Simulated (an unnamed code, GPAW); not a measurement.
# A Ag chain with two Mg atoms in line: relaxation, then transmission at several levels

How well does a Ag chain with two Mg atoms in line conduct once its atoms have relaxed, and how much do cheaper levels lose?

Main program and level: GPAW 26.7.0 and the unnamed code; unnamed-code plane waves; relaxation of the junction with the lead ends held; PAW set soft_1, in the first sound run; inputs show where later runs differ.

### 1. The structure

The cell holds 16 atoms: 14 Ag and 2 Mg. Cell: a = 9.000 Å, b = 9.000 Å, c = 43.128 Å, α = 90.0°, β = 90.0°, γ = 90.0°. Regions: left lead, 7 atoms (7 Ag); channel, 2 atoms (2 Mg); right lead, 7 atoms (7 Ag). Vacuum lies along a and b. The structure is stacked along c, and the current runs across the ab planes.

### 2. Relaxing the atoms

Transmission follows bond lengths closely, so the atoms between the held lead ends are relaxed first, from a slightly shaken start that lets symmetry break.

File input.yaml:

```yaml
crystal:
  lattice:
    - [9.0, 0.0, 0.0]
    - [0.0, 9.0, 0.0]
    - [0.0, 0.0, 43.1284]
  atoms:
    - { symbol: Ag, position: [0.5, 0.5, 0.0308381484] }
    - { symbol: Ag, position: [0.5, 0.5, 0.0925144452] }
    - { symbol: Ag, position: [0.5, 0.5, 0.1541907421] }
    - { symbol: Ag, position: [0.5, 0.5, 0.2158670389] }
    - { symbol: Ag, position: [0.5, 0.5, 0.2775433357] }
    - { symbol: Ag, position: [0.4980175877, 0.5021026116, 0.3399426045] }
    - { symbol: Ag, position: [0.5034364058, 0.506059487, 0.4006279927] }
    - { symbol: Mg, position: [0.501813924, 0.4987792611, 0.4642290125] }
    - { symbol: Mg, position: [0.4976538029, 0.5004538745, 0.5341432735] }
    - { symbol: Ag, position: [0.4993617633, 0.5037341669, 0.5995008753] }
    - { symbol: Ag, position: [0.5019078122, 0.5011504081, 0.6606584461] }
    - { symbol: Ag, position: [0.5, 0.5, 0.7224566643] }
    - { symbol: Ag, position: [0.5, 0.5, 0.7841329611] }
    - { symbol: Ag, position: [0.5, 0.5, 0.8458092579] }
    - { symbol: Ag, position: [0.5, 0.5, 0.9074855548] }
    - { symbol: Ag, position: [0.5, 0.5, 0.9691618516] }
kpoints:
  mp_grid: { grid: [1, 1, 2] }
hamiltonian:
  xc: pbe
  pseudopotentials: { kind: paw, paw: { folder: soft_1 } }
scf:
  occupations: { method: fermi_dirac, width: 0.1 }
relax:
  f_tol: 0.03
  max_steps: 80
  constraints: [{ sites: [0, 1, 2, 3, 4, 11, 12, 13, 14, 15] }]
```

Started as:

```console
dft run input.yaml --threads 4 --pin off --max-ram 8192MiB --backend cpu --events-out ev --progress --plain --runs-dir out
```

Numbers of over 12 decimals in the logs are rounded to 6 here.

What it wrote:

```text
Engine: dft, aarch64-unknown-linux-gnu
Pseudopotentials: kind: paw
Pseudopotential: Ag, paw, valence charge 19, recommended cutoff 420 eV (normal), soft_1/Ag.paw
Pseudopotential: Mg, paw, valence charge 10, recommended cutoff 420 eV (normal), soft_1/Mg.paw
Functional definition: PBE
  parameter kappa = 0.804
  parameter beta = 0.066725
  exchange = pbe_x(kappa = kappa, mu = beta*pi^2/3)
  correlation = pbe_c(beta = beta)
Crystal: 16 atoms, lattice volume = 3493.400 Å³
Basis set: ecut = 420 eV, 68157 PW (Γ), exchange–correlation on 128×128×600 points (8 copies of the dense FFT grid, shifted against one another)
Bands: 172, of which v1, the nominal top of the filled ones, is band 143 counted from 1 (142 counted from 0)
Symmetry: 1 space group operations
Space group: P1 (ITA 1), of the structure as read, at distance tolerance 1.5e-4 Å
k-points: 2
Non-local potential: Ag, projectors of the file, l = 0: 3, l = 1: 2, l = 2: 2, l = 3: 1
Non-local potential: Mg, projectors of the file, l = 0: 3, l = 1: 2, l = 2: 1
PAW form: soft (Blöchl's): semilocal exchange-correlation on the pseudo side does not see the compensation charge
PAW one-centre angular grid: Ag, 590 points (default); XC on 64 Gauss nodes
PAW one-centre angular grid: Mg, 110 points (default); XC on 64 Gauss nodes
Initial density: superposition of atomic densities (neutral atoms: chi_scale 0, normalization atom)
Initial wavefunctions: pseudopotential atomic-orbital guess
Functional: x = pbe(κ = 0.804, μ = 0.219515), c = pbe(β = 0.066725)
SCF iter   1: F=—  HF=-110096.776543 eV  |F-HF|=—  |Δ(HF+E_count)|=         —  Δρ=6.06e-3  dr2=9.65e0  ethr=3.10e-3  ⟨swp⟩=10.0  Hψ=1638  notcnv=0  defer=2
preconditioner: auto → LDOS  [metal: Δε(μ)=0.381 eV  Ē_g=5.881 eV  σ=0.100 eV  W_gap=0.49  n_scr=364 (ndim 8)  ℏωp=7.9 eV  f_vac=0.771  D(μ)=6.16/eV (n_scr^D=6)  β→1.0]
SCF iter   2: F=—  HF=-110096.231778 eV  |F-HF|=—  |Δ(HF+E_count)|=   5.45e-1  Δρ=7.63e-3  dr2=1.86e0  ethr=3.10e-3  ⟨swp⟩=3.5  Hψ=609  notcnv=0  defer=31
SCF iter   3: F=—  HF=-110095.912699 eV  |F-HF|=—  |Δ(HF+E_count)|=   3.19e-1  Δρ=4.80e-3  dr2=6.79e-1  ethr=6.51e-4  ⟨swp⟩=3.0  Hψ=762  notcnv=0  defer=31
SCF iter   4: F=—  HF=-110095.737544 eV  |F-HF|=—  |Δ(HF+E_count)|=   1.75e-1  Δρ=1.81e-3  dr2=9.47e-2  ethr=2.37e-4  ⟨swp⟩=3.5  Hψ=588  notcnv=0  defer=25
SCF iter   5: F=—  HF=-110095.710976 eV  |F-HF|=—  |Δ(HF+E_count)|=   2.66e-2  Δρ=4.30e-4  dr2=5.72e-3  ethr=3.31e-5  ⟨swp⟩=2.0  Hψ=470  notcnv=0  defer=25
SCF iter   6: F=—  HF=-110095.710157 eV  |F-HF|=—  |Δ(HF+E_count)|=   8.18e-4  Δρ=4.57e-5  dr2=7.03e-5  ethr=2.00e-6  ⟨swp⟩=2.0  Hψ=631  notcnv=0  defer=25
SCF iter   7: F=-110095.710206 eV  HF=-110095.710211 eV  |F-HF|=5.54e-6  |Δ(HF+E_count)|=   5.40e-5  Δρ=1.45e-5  dr2=1.04e-5  ethr=7.87e-9  ⟨swp⟩=5.0  Hψ=1137  notcnv=0
SCF 1 converged in 7 iterations: F = -110095.710206 eV  dr2 = 1.04e-5
  greatest PAW one-centre occupation: 1.001 electrons in one spin orbital (limit 2), on the Ag atom at site 6 (counted from 0), in its partial waves of l = 0
relax step   1: F+E_penalty+E_count = -110095.71020590 eV  Δ(F+E_penalty+E_count) = +0.000e0 eV  max|allowed force component| = 6.686e-1 eV/Å  Δτ_max = 0.0000 Å  (7 SCF iters, dr2 threshold 2.25e-5 eV, accepted)
Initial density: handed on by an earlier stage of this run
Initial wavefunctions: those handed on with the density
iter 1 solved again at ethr=4.06e-6 eV; its pass at ethr=3.10e-3 eV (dr2=1.16e-2 eV) is discarded
SCF iter   1: F=—  HF=-110095.793385 eV  |F-HF|=—  |Δ(HF+E_count)|=         —  Δρ=4.34e-4  dr2=1.57e-2  ethr=4.06e-6  ⟨swp⟩=3.0  Hψ=1265  notcnv=0  defer=21
preconditioner: auto → LDOS  [metal: Δε(μ)=0.049 eV  Ē_g=5.716 eV  σ=0.100 eV  W_gap=0.12  n_scr=364 (ndim 8)  ℏωp=7.9 eV  f_vac=0.781  D(μ)=6.33/eV (n_scr^D=6)  β→1.0]
SCF iter   2: F=—  HF=-110095.795501 eV  |F-HF|=—  |Δ(HF+E_count)|=   2.12e-3  Δρ=5.86e-4  dr2=2.04e-2  ethr=4.06e-6  ⟨swp⟩=3.0  Hψ=717  notcnv=0  defer=21
SCF iter   3: F=—  HF=-110095.791460 eV  |F-HF|=—  |Δ(HF+E_count)|=   4.04e-3  Δρ=2.00e-4  dr2=1.75e-3  ethr=4.06e-6  ⟨swp⟩=2.0  Hψ=637  notcnv=0  defer=21
SCF iter   4: F=—  HF=-110095.791078 eV  |F-HF|=—  |Δ(HF+E_count)|=   3.82e-4  Δρ=4.13e-5  dr2=1.39e-4  ethr=6.11e-7  ⟨swp⟩=2.0  Hψ=673  notcnv=0  defer=21
SCF iter   5: F=-110095.791046 eV  HF=-110095.791046 eV  |F-HF|=2.75e-7  |Δ(HF+E_count)|=   3.15e-5  Δρ=7.65e-6  dr2=2.50e-6  ethr=9.77e-9  ⟨swp⟩=3.0  Hψ=1367  notcnv=0
SCF 2 converged in 5 iterations: F = -110095.791046 eV  dr2 = 2.50e-6
relax step   2: F+E_penalty+E_count = -110095.79104648 eV  Δ(F+E_penalty+E_count) = -8.084e-2 eV  max|allowed force component| = 3.327e-1 eV/Å  Δτ_max = 0.0626 Å  (5 SCF iters, dr2 threshold 2.79e-5 eV, accepted)
SCF iter   1: F=—  HF=-110095.812950 eV  |F-HF|=—  |Δ(HF+E_count)|=         —  Δρ=3.90e-4  dr2=1.13e-2  ethr=4.79e-5  ⟨swp⟩=4.0  Hψ=668  notcnv=0  defer=21
preconditioner: auto → LDOS  [metal: Δε(μ)=0.051 eV  Ē_g=5.727 eV  σ=0.100 eV  W_gap=0.13  n_scr=364 (ndim 8)  ℏωp=7.9 eV  f_vac=0.781  D(μ)=6.34/eV (n_scr^D=6)  β→1.0]
SCF iter   2: F=—  HF=-110095.814490 eV  |F-HF|=—  |Δ(HF+E_count)|=   1.54e-3  Δρ=5.38e-4  dr2=1.61e-2  ethr=3.96e-6  ⟨swp⟩=2.0  Hψ=711  notcnv=0  defer=21
SCF iter   3: F=—  HF=-110095.811661 eV  |F-HF|=—  |Δ(HF+E_count)|=   2.83e-3  Δρ=1.98e-4  dr2=2.10e-3  ethr=3.96e-6  ⟨swp⟩=2.0  Hψ=633  notcnv=0  defer=21
SCF iter   4: F=—  HF=-110095.811694 eV  |F-HF|=—  |Δ(HF+E_count)|=   3.30e-5  Δρ=3.31e-5  dr2=2.25e-4  ethr=7.34e-7  ⟨swp⟩=2.0  Hψ=591  notcnv=0  defer=21
SCF iter   5: F=—  HF=-110095.811703 eV  |F-HF|=—  |Δ(HF+E_count)|=   8.80e-6  Δρ=4.26e-5  dr2=1.07e-4  ethr=7.87e-8  ⟨swp⟩=2.0  Hψ=574  notcnv=0  defer=21
SCF iter   6: F=-110095.811676 eV  HF=-110095.811677 eV  |F-HF|=9.75e-7  |Δ(HF+E_count)|=   2.61e-5  Δρ=3.65e-6  dr2=1.32e-6  ethr=2.42e-9  ⟨swp⟩=3.0  Hψ=1371  notcnv=0
SCF 3 converged in 6 iterations: F = -110095.811676 eV  dr2 = 1.32e-6
relax step   3: F+E_penalty+E_count = -110095.81167580 eV  Δ(F+E_penalty+E_count) = -2.063e-2 eV  max|allowed force component| = 2.480e-2 eV/Å  Δτ_max = 0.0567 Å  (6 SCF iters, dr2 threshold 6.92e-6 eV, accepted)
[...]
relax step   4: F+E_penalty+E_count = -110095.81167669 eV  Δ(F+E_penalty+E_count) = -8.881e-7 eV  max|allowed force component| = 2.472e-2 eV/Å  Δτ_max = 0.0000 Å  (3 SCF iters, accepted)
[...]
relax step   5: F+E_penalty+E_count = -110095.81198541 eV  Δ(F+E_penalty+E_count) = -3.087e-4 eV  max|allowed force component| = 4.356e-3 eV/Å  Δτ_max = 0.0109 Å  (6 SCF iters, accepted)
[...]
relax step   6: F+E_penalty+E_count = -110095.81206252 eV  Δ(F+E_penalty+E_count) = -7.711e-5 eV  max|allowed force component| = 4.926e-3 eV/Å  Δτ_max = 0.0104 Å  (5 SCF iters, accepted)
[...]
relax step   7: F+E_penalty+E_count = -110095.81215330 eV  Δ(F+E_penalty+E_count) = -9.078e-5 eV  max|allowed force component| = 5.589e-3 eV/Å  Δτ_max = 0.0116 Å  (5 SCF iters, accepted)
[...]
relax step   8: F+E_penalty+E_count = -110095.81358183 eV  Δ(F+E_penalty+E_count) = -1.429e-3 eV  max|allowed force component| = 1.177e-2 eV/Å  Δτ_max = 0.1199 Å  (7 SCF iters, accepted)
[...]
relax step   9: F+E_penalty+E_count = -110095.81405070 eV  Δ(F+E_penalty+E_count) = -4.689e-4 eV  max|allowed force component| = 1.169e-2 eV/Å  Δτ_max = 0.0240 Å  (6 SCF iters, accepted)
SCF iter   1: F=—  HF=-110095.822332 eV  |F-HF|=—  |Δ(HF+E_count)|=         —  Δρ=7.21e-4  dr2=3.01e-2  ethr=7.61e-5  ⟨swp⟩=4.5  Hψ=828  notcnv=0  defer=25
preconditioner: auto → LDOS  [metal: Δε(μ)=0.042 eV  Ē_g=5.728 eV  σ=0.100 eV  W_gap=0.11  n_scr=364 (ndim 8)  ℏωp=7.9 eV  f_vac=0.781  D(μ)=6.33/eV (n_scr^D=6)  β→1.0]
SCF iter   2: F=—  HF=-110095.823231 eV  |F-HF|=—  |Δ(HF+E_count)|=   8.99e-4  Δρ=5.96e-4  dr2=2.21e-2  ethr=1.05e-5  ⟨swp⟩=3.0  Hψ=710  notcnv=0  defer=25
SCF iter   3: F=—  HF=-110095.817361 eV  |F-HF|=—  |Δ(HF+E_count)|=   5.87e-3  Δρ=1.08e-4  dr2=1.25e-3  ethr=7.73e-6  ⟨swp⟩=2.0  Hψ=576  notcnv=0  defer=25
SCF iter   4: F=—  HF=-110095.817305 eV  |F-HF|=—  |Δ(HF+E_count)|=   5.67e-5  Δρ=6.26e-5  dr2=2.92e-4  ethr=4.35e-7  ⟨swp⟩=2.0  Hψ=601  notcnv=0  defer=25
SCF iter   5: F=—  HF=-110095.817330 eV  |F-HF|=—  |Δ(HF+E_count)|=   2.57e-5  Δρ=5.12e-5  dr2=9.22e-5  ethr=1.02e-7  ⟨swp⟩=2.0  Hψ=606  notcnv=0  defer=25
SCF iter   6: F=—  HF=-110095.817637 eV  |F-HF|=—  |Δ(HF+E_count)|=   3.07e-4  Δρ=5.83e-6  dr2=1.73e-6  ethr=3.22e-8  ⟨swp⟩=2.0  Hψ=619  notcnv=0  defer=25
SCF iter   7: F=—  HF=-110095.817637 eV  |F-HF|=—  |Δ(HF+E_count)|=   3.61e-8  Δρ=2.36e-6  dr2=2.89e-7  ethr=6.04e-10  ⟨swp⟩=2.0  Hψ=605  notcnv=0  defer=25
SCF iter   8: F=-110095.817637 eV  HF=-110095.817637 eV  |F-HF|=9.17e-9  |Δ(HF+E_count)|=   8.88e-8  Δρ=8.24e-7  dr2=2.49e-8  ethr=3.50e-11  ⟨swp⟩=4.5  Hψ=1090  notcnv=0
SCF 10 converged in 8 iterations: F = -110095.817637 eV  dr2 = 2.49e-8
relax step  10: F+E_penalty+E_count = -110095.81763730 eV  Δ(F+E_penalty+E_count) = -3.587e-3 eV  max|allowed force component| = 1.658e-2 eV/Å  Δτ_max = 0.1954 Å  (8 SCF iters, accepted)
SCF converged after 8 iterations
Free energy (F): -110095.817637 eV
Harris-Foulkes:  -110095.817637 eV  (|F-HF|=9.17e-9)
Internal energy: -110095.615401 eV  (E = F + TS)
E sigma→0 (E₀):  -110095.716519 eV
Entropy (-TS):   -0.202236 eV (-12.640 meV/atom)
Fermi energy:    -3.078529 eV
--- Per-component energies (eV) ---
  E_band       = -9207.147656
  E_kinetic    = 6705.759252
  E_local      = -102420.900876  (includes V_loc(G=0)·N_el)
  E_nonlocal   = 858.475766
  E_hartree    = 47831.579514
  E_xc         = -2245.931111
  E_vxc        = -2837.556650  (∫ρ·V_xc dr)
  E_paw        = -56024.787647  (= ΣΔE_a)
  E_vpaw       = -7176.100160  (= ΣTr[D̂ρ^β])
  E_aug_tail   = 0.005039  (compensation charges beyond the density's cutoff)
  E_ewald      = -4799.815338
  E_smearing   = -0.202236  (= −TS)
  E_closure    = -0.000000  (closes the sum)
  Σ components = -110095.817637   (vs F -110095.817637, Δ=0.00e0)
--- Forces (eV/Å), atoms counted from 1 ---
  atom   1  Ag    -0.00007722    -0.00003475     0.00638367
  atom   2  Ag     0.00055125     0.00018007    -0.00756074
  atom   3  Ag     0.00242709     0.00080844     0.01111918
  atom   4  Ag    -0.02006544    -0.00652830    -0.01073484
  atom   5  Ag     0.02596423     0.00809769     0.17729526
  atom   6  Ag    -0.00612732    -0.00205252     0.01657623
  atom   7  Ag     0.00005152    -0.00058212     0.00198432
  atom   8  Mg    -0.00043738     0.00140954    -0.00866845
  atom   9  Mg     0.00070018    -0.00238839     0.00177909
  atom  10  Ag    -0.00327644     0.00150789    -0.00105084
  atom  11  Ag     0.00620884    -0.00310605    -0.00483291
  atom  12  Ag    -0.01606649     0.00783699    -0.18358392
  atom  13  Ag     0.01177748    -0.00592367     0.01114393
  atom  14  Ag    -0.00131456     0.00067460    -0.01098782
  atom  15  Ag    -0.00032395     0.00016622     0.00753164
  atom  16  Ag     0.00002705    -0.00003181    -0.00636744
  max |Σ_I F_I| component: 3.38e-5 eV/Å
--- Relaxed structure (10 steps of the walk, 10 accepted, 0 SCFs on fresh bases) ---
  F+E_penalty+E_count = -110095.81763730 eV   max|allowed force component| = 1.658e-2 eV/Å
  atoms:
    - { symbol: Ag, position: [0.5, 0.5, 0.0308381484] }
    - { symbol: Ag, position: [0.5, 0.5, 0.092514] }
    - { symbol: Ag, position: [0.5, 0.5, 0.1541907421] }
    - { symbol: Ag, position: [0.5, 0.5, 0.215867] }
    - { symbol: Ag, position: [0.5, 0.5, 0.2775433357] }
    - { symbol: Ag, position: [0.457627, 0.486065, 0.339349] }
    - { symbol: Ag, position: [0.509211, 0.501681, 0.401656] }
    - { symbol: Mg, position: [0.500735, 0.498567, 0.462861] }
    - { symbol: Mg, position: [0.498453, 0.499421, 0.535964] }
    - { symbol: Ag, position: [0.493946, 0.502150, 0.597136] }
    - { symbol: Ag, position: [0.524304, 0.487681, 0.660095] }
    - { symbol: Ag, position: [0.5, 0.5, 0.722457] }
    - { symbol: Ag, position: [0.5, 0.5, 0.784133] }
    - { symbol: Ag, position: [0.5, 0.5, 0.8458092579] }
    - { symbol: Ag, position: [0.5, 0.5, 0.9074855548] }
    - { symbol: Ag, position: [0.5, 0.5, 0.969162] }
```

It took 2 min on 4 threads of Arm Neoverse V2, shared host; peak memory 4.9 GiB; 7.9 min of CPU time.

Step by step:

```tsv
step	energy less that of the first step (eV)	largest force component (eV/Å)
1	0.0000	0.6686
2	-0.0808	0.3327
3	-0.1015	0.0248
4	-0.1015	0.0247
5	-0.1018	0.0044
6	-0.1019	0.0049
7	-0.1019	0.0056
8	-0.1034	0.0118
9	-0.1038	0.0117
10	-0.1074	0.0166
```

The atoms that moved most (Å):

```tsv
atom	dx	dy	dz	length
Ag6	-0.364	-0.144	-0.026	0.392
Ag11	0.202	-0.121	-0.024	0.236
Ag10	-0.049	-0.014	-0.102	0.114
Mg9	0.007	-0.009	0.079	0.079
Ag7	0.052	-0.039	0.044	0.079
Mg8	-0.010	-0.002	-0.059	0.060
```

This step gave:

| Property | Result |
| --- | --- |
| free energy | -110095.8176 eV |
| smearing term TS | 0.2022 eV |
| symmetry operations | 1 |

The relaxation lowered the energy of the cell by 0.107 eV.

[end of part 1 of 4]

[Logs are printed without paths, hosts, clocks, repeated set-up lines and the standing remarks that a program may print on its own settings, such as how far it seeks lower states.]

[Hosts, paths, dates, database ids (printed as entryN), source tags and the programs' standing remarks are cut or masked in the printed files.]
